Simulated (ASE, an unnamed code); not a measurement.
# Random fcc alloy of Ir and Pd (108 atoms) in motion

How do the atoms of random fcc alloy of Ir and Pd (108 atoms) move, and what local order do they keep?

Main program and level: unnamed code; Kohn-Sham DFT, PBE, PAW (set soft_2), plane waves.

Most raw output is cut from this account.

### Step 1. Starting point

The cell holds 108 atoms: 40 Pd and 68 Ir. Its edges and angles: a = 11.574 Å, b = 11.574 Å, c = 11.574 Å, α = 90.0°, β = 90.0°, γ = 90.0°. It derives from Ir (fcc) and Pd, repeated 3×3×3. Fcc Ir, 3 x 3 x 3 conventional cells, 40 of 108 Ir sites given to Pd at random (x = 0.370), lattice by Vegard's rule (a = 3.858 Å); not relaxed, displaced by a Gaussian of 0.02 Å.

Limits known from the start: The host structure and its lattice constant were typed by rule, without a check against the phase diagram. Spin–orbit coupling is left out, which matters for the levels of the heavy elements.

### Step 2. Dynamics started at 300 K

A Nosé–Hoover thermostat steers the temperature while disturbing the dynamics little. The time step is 2.0 fs.

Input file input.yaml:

```yaml
crystal:
  lattice:
    - [11.5737, 0.0, 0.0]
    - [0.0, 11.5737, 0.0]
    - [0.0, 0.0, 11.5737]
  atoms:
    - { symbol: Pd, position: [0.99668, 0.99857, 0.99676] }
    - { symbol: Pd, position: [0.9976, 0.16719, 0.16536] }
    - { symbol: Ir, position: [0.16478, 0.00037, 0.16679] }
    - { symbol: Pd, position: [0.167, 0.16431, 0.99962] }
    - { symbol: Pd, position: [0.99986, 0.00217, 0.33149] }
    - { symbol: Pd, position: [0.00063, 0.16532, 0.5007] }
    - { symbol: Ir, position: [0.16914, 0.99852, 0.50043] }
    - { symbol: Ir, position: [0.16634, 0.1651, 0.33173] }
    - { symbol: Ir, position: [0.0005, 0.001, 0.66515] }
    - { symbol: Pd, position: [0.00318, 0.16438, 0.83398] }
    - { symbol: Ir, position: [0.16618, 0.99827, 0.83189] }
    - { symbol: Ir, position: [0.16636, 0.16669, 0.66334] }
    - { symbol: Pd, position: [0.9991, 0.33304, 0.99872] }
    - { symbol: Ir, position: [7.0e-05, 0.49741, 0.1665] }
    - { symbol: Pd, position: [0.16697, 0.33739, 0.16638] }
    - { symbol: Pd, position: [0.16891, 0.49859, 0.99853] }
    - { symbol: Ir, position: [0.00078, 0.33264, 0.33376] }
    - { symbol: Pd, position: [0.00113, 0.49952, 0.49942] }
    - { symbol: Ir, position: [0.16608, 0.33432, 0.49943] }
    - { symbol: Ir, position: [0.16724, 0.50027, 0.33353] }
    - { symbol: Pd, position: [0.99872, 0.33089, 0.66207] }
    - { symbol: Ir, position: [0.99996, 0.49963, 0.83165] }
    - { symbol: Ir, position: [0.16886, 0.33349, 0.83431] }
    - { symbol: Pd, position: [0.16188, 0.49981, 0.66843] }
    - { symbol: Ir, position: [0.99785, 0.66891, 0.00412] }
    - { symbol: Ir, position: [0.99782, 0.82911, 0.16734] }
    - { symbol: Ir, position: [0.16584, 0.66786, 0.16533] }
    - { symbol: Pd, position: [0.16821, 0.83317, 0.0002] }
    - { symbol: Pd, position: [0.00339, 0.66536, 0.3347] }
    - { symbol: Ir, position: [0.00124, 0.83553, 0.49953] }
    - { symbol: Ir, position: [0.16849, 0.66611, 0.49739] }
    - { symbol: Ir, position: [0.1678, 0.83413, 0.33704] }
    - { symbol: Pd, position: [0.00074, 0.66517, 0.66869] }
    - { symbol: Ir, position: [0.0007, 0.83305, 0.83286] }
    - { symbol: Pd, position: [0.16744, 0.66554, 0.83493] }
    - { symbol: Ir, position: [0.16591, 0.83292, 0.66531] }
    - { symbol: Ir, position: [0.33423, 0.00283, 0.99591] }
    - { symbol: Ir, position: [0.33085, 0.16358, 0.16517] }
    - { symbol: Pd, position: [0.50572, 0.00104, 0.16715] }
    - { symbol: Pd, position: [0.50007, 0.16615, 0.00021] }
    - { symbol: Ir, position: [0.33021, 0.99862, 0.33358] }
    - { symbol: Ir, position: [0.32789, 0.16784, 0.50072] }
    - { symbol: Ir, position: [0.49973, 0.0007, 0.50278] }
    - { symbol: Ir, position: [0.50023, 0.16537, 0.33098] }
    - { symbol: Pd, position: [0.33163, 0.9989, 0.6643] }
    - { symbol: Ir, position: [0.33426, 0.16903, 0.83388] }
    - { symbol: Ir, position: [0.49712, 0.99743, 0.83284] }
    - { symbol: Ir, position: [0.49885, 0.16462, 0.66423] }
    - { symbol: Ir, position: [0.33214, 0.33463, 0.00023] }
    - { symbol: Pd, position: [0.33697, 0.49993, 0.16607] }
    - { symbol: Pd, position: [0.50048, 0.33295, 0.16969] }
    - { symbol: Pd, position: [0.49904, 0.50224, 0.00234] }
    - { symbol: Pd, position: [0.33586, 0.33505, 0.33355] }
    - { symbol: Ir, position: [0.33379, 0.49814, 0.49938] }
    - { symbol: Pd, position: [0.49828, 0.33281, 0.50253] }
    - { symbol: Ir, position: [0.50003, 0.50186, 0.332] }
    - { symbol: Ir, position: [0.33578, 0.33442, 0.66915] }
    - { symbol: Ir, position: [0.33641, 0.49705, 0.83281] }
    - { symbol: Pd, position: [0.4994, 0.33323, 0.83635] }
    - { symbol: Ir, position: [0.49789, 0.49887, 0.66704] }
    - { symbol: Pd, position: [0.33423, 0.66468, 0.00082] }
    - { symbol: Ir, position: [0.33383, 0.83349, 0.16891] }
    - { symbol: Ir, position: [0.49919, 0.66379, 0.1675] }
    - { symbol: Ir, position: [0.49754, 0.83093, 0.99936] }
    - { symbol: Ir, position: [0.33349, 0.66494, 0.33186] }
    - { symbol: Ir, position: [0.32996, 0.82958, 0.50034] }
    - { symbol: Ir, position: [0.50018, 0.669, 0.49838] }
    - { symbol: Pd, position: [0.49985, 0.83171, 0.33442] }
    - { symbol: Ir, position: [0.33111, 0.66593, 0.6654] }
    - { symbol: Pd, position: [0.33319, 0.8345, 0.83337] }
    - { symbol: Ir, position: [0.50068, 0.66704, 0.82975] }
    - { symbol: Pd, position: [0.49706, 0.83286, 0.67012] }
    - { symbol: Pd, position: [0.66753, 0.99863, 0.99958] }
    - { symbol: Pd, position: [0.66498, 0.1653, 0.1687] }
    - { symbol: Pd, position: [0.83513, 0.99813, 0.16579] }
    - { symbol: Ir, position: [0.83341, 0.16725, 0.00044] }
    - { symbol: Pd, position: [0.66801, 0.99934, 0.33432] }
    - { symbol: Ir, position: [0.6655, 0.16434, 0.50156] }
    [... 24 atom lines left out ...]
    - { symbol: Ir, position: [0.83397, 0.66648, 0.49974] }
    - { symbol: Ir, position: [0.83066, 0.83271, 0.33485] }
    - { symbol: Pd, position: [0.66479, 0.666, 0.6654] }
    - { symbol: Pd, position: [0.66523, 0.83424, 0.83199] }
    - { symbol: Pd, position: [0.83385, 0.6684, 0.83339] }
    - { symbol: Ir, position: [0.83236, 0.8355, 0.66784] }
kpoints:
  mp_grid: { grid: [1, 1, 1] }
hamiltonian:
  xc: pbe
scf:
  occupations: { method: fermi_dirac, width: 0.1 }
output:
  forces: true
md:
  timestep: 2.0
  n_steps: 55
  ensemble: nvt_nose_hoover
  temperature: 300
  initial_velocities: maxwell_boltzmann
  seed: 257
```

The run is started by

```console
$ dft run input.yaml --threads 32 --pin off --max-ram 143360MiB --backend cuda --events-out ev --progress --plain --runs-dir out
```

Elapsed: 24 s, on 1 × NVIDIA GB200 with 32 threads of Arm Neoverse V2, shared host; peak memory 1.3 GiB.

That memory is the host's; the program planned up to 5.7 GiB on the GPU. Forces of this run were stored rounded, and per-atom blocks of the log weren't kept.

The program notes that it switched symmetry off.

Rows from the run:

| time (fs) | T (K) | potential (meV/atom) | conserved (meV/atom) |
| --- | --- | --- | --- |
| 0.0 | 300 | 0.0 | 0.00 |
| 8.0 | 289 | 1.5 | 0.00 |
| 14.0 | 273 | 3.4 | 0.00 |
| 22.0 | 249 | 6.6 | 0.01 |
| 30.0 | 227 | 9.5 | 0.01 |
| 36.0 | 215 | 11.3 | 0.01 |
| 44.0 | 204 | 12.8 | 0.01 |
| 52.0 | 200 | 13.7 | 0.01 |
| 58.0 | 200 | 14.1 | 0.01 |
| 66.0 | 202 | 14.4 | 0.01 |
| 74.0 | 207 | 14.5 | 0.01 |
| 80.0 | 212 | 14.3 | 0.01 |
| 88.0 | 222 | 13.8 | 0.01 |
| 96.0 | 236 | 12.8 | 0.01 |
| 102.0 | 247 | 11.9 | 0.01 |
| 110.0 | 262 | 10.7 | 0.01 |

Mean square displacement from the first frame to the last: Pd 0.010 Å², Ir 0.014 Å².

Mean square displacement against time lag:

| time lag (fs) | Ir (Å²) | Pd (Å²) |
| --- | --- | --- |
| 2.0 | 1.3e-5 | 1.9e-5 |
| 4.0 | 5.1e-5 | 7.6e-5 |
| 6.0 | 1.1e-4 | 1.7e-4 |
| 8.0 | 2.0e-4 | 3.0e-4 |
| 10.0 | 3.1e-4 | 4.6e-4 |
| 12.0 | 4.4e-4 | 6.6e-4 |
| 14.0 | 6.0e-4 | 8.8e-4 |
| 16.0 | 7.8e-4 | 0.00114 |
| 20.0 | 0.00120 | 0.00174 |
| 22.0 | 0.00143 | 0.00207 |
| 24.0 | 0.00169 | 0.00242 |
| 26.0 | 0.00196 | 0.00280 |
| 28.0 | 0.00225 | 0.00319 |
| 30.0 | 0.00256 | 0.00359 |
| 32.0 | 0.00287 | 0.00400 |
| 34.0 | 0.00321 | 0.00443 |
| 38.0 | 0.00390 | 0.00529 |
| 40.0 | 0.00426 | 0.00572 |
| 42.0 | 0.00463 | 0.00615 |
| 44.0 | 0.00501 | 0.00658 |
| 46.0 | 0.00539 | 0.00701 |
| 48.0 | 0.00578 | 0.00742 |
| 50.0 | 0.00616 | 0.00782 |
| 52.0 | 0.00655 | 0.00821 |
| 56.0 | 0.00733 | 0.00895 |

Over the second half of 110 fs the temperature averages 222 K, rising from about 201 to 251 K (means over the first and last quarter of that half). The conserved energy stays within 0.011 meV/atom, peak to peak. From first frame to last Ir has the largest mean square displacement, 0.014 Å² at the end; the farthest move is 0.23 Å. The mean temperature of 222 K lies well off the 300 K of the input, so the thermostat hasn't yet brought the run to equilibrium. The run spans 0.11 ps, too short for its means to be equilibrium values.

### Step 3. Local order late in the run

The g(r) is a mean over the second half; what follows it is taken at the last frame.

Density 18.6 g/cm³, 14.35 Å³ an atom.

Mean of 15 frames. g(r), total and by pair (bins of 0.2 Å):

| r (Å) | total | Ir-Ir | Ir-Pd | Pd-Pd |
| --- | --- | --- | --- | --- |
| 2.40 | 0.01 | 0.03 | 0.00 | 0.00 |
| 2.60 | 3.25 | 4.72 | 2.48 | 1.64 |
| 2.80 | 5.86 | 4.53 | 6.62 | 7.13 |
| 3.00 | 0.09 | 0.05 | 0.11 | 0.13 |
| 3.20 | 0.00 | 0.00 | 0.00 | 0.00 |
| 3.40 | 0.00 | 0.00 | 0.00 | 0.00 |
| 3.60 | 0.07 | 0.05 | 0.08 | 0.07 |
| 3.80 | 1.64 | 1.47 | 1.77 | 1.65 |
| 4.00 | 0.60 | 0.64 | 0.66 | 0.28 |
| 4.20 | 0.01 | 0.02 | 0.00 | 0.00 |
| 4.40 | 0.01 | 0.02 | 0.00 | 0.00 |
| 4.60 | 2.37 | 2.43 | 2.43 | 1.98 |
| 4.80 | 3.64 | 3.42 | 3.75 | 3.89 |
| 5.00 | 0.12 | 0.19 | 0.11 | 0.00 |
| 5.20 | 0.05 | 0.08 | 0.04 | 0.01 |
| 5.40 | 1.62 | 1.53 | 1.63 | 1.77 |
| 5.60 | 0.63 | 0.73 | 0.54 | 0.67 |
| 5.80 | 0.02 | 0.02 | 0.02 | 0.01 |
| 6.00 | 1.87 | 1.90 | 1.79 | 2.06 |
| 6.20 | 1.79 | 1.82 | 1.75 | 1.82 |
| 6.40 | 0.02 | 0.03 | 0.02 | 0.00 |
| 6.60 | 0.61 | 0.63 | 0.59 | 0.64 |
| 6.80 | 0.39 | 0.37 | 0.42 | 0.38 |
| 7.00 | 0.40 | 0.48 | 0.38 | 0.20 |
| 7.20 | 4.12 | 3.94 | 4.20 | 4.33 |
| 7.40 | 0.77 | 0.86 | 0.70 | 0.71 |
| 7.60 | 0.24 | 0.24 | 0.26 | 0.16 |
| 7.80 | 0.33 | 0.29 | 0.35 | 0.33 |

Bonds by pair of elements; cutoffs follow the first minimum of g(r), held within bounds set by covalent radii, and pairs that aren't listed don't count as bonded:

| pair A-B | cutoff (Å) | bonds | mean length (Å) | spread (Å) | shortest (Å) | B about A | A about B |
| --- | --- | --- | --- | --- | --- | --- | --- |
| Ir-Ir | 3.23 | 255 | 2.70 | 0.072 | 2.53 | 7.5 | 7.5 |
| Ir-Pd | 3.27 | 306 | 2.75 | 0.073 | 2.52 | 4.5 | 7.65 |
| Pd-Pd | 3.27 | 87 | 2.74 | 0.064 | 2.58 | 4.35 | 4.35 |

How many atoms have how many bonded neighbours:

| element | mean | 12 |
| --- | --- | --- |
| Ir | 12 | 68 |
| Pd | 12 | 40 |

First main peaks of g(r), for some of the pairs, lie near 2.70 Å (Ir-Ir), 2.74 Å (Ir-Pd) and 2.74 Å (Pd-Pd). By these cutoffs all Ir atoms have 12 and all Pd atoms have 12 bonded neighbours.

(Continued in part 2 of 2.)

[Logs are printed without paths, hosts, clocks, repeated set-up lines and the standing remarks that a program may print on its own settings, such as how far it seeks lower states.]

[Hosts, paths, dates, database ids (printed as entryN), source tags and the programs' standing remarks are cut or masked in the printed files.]
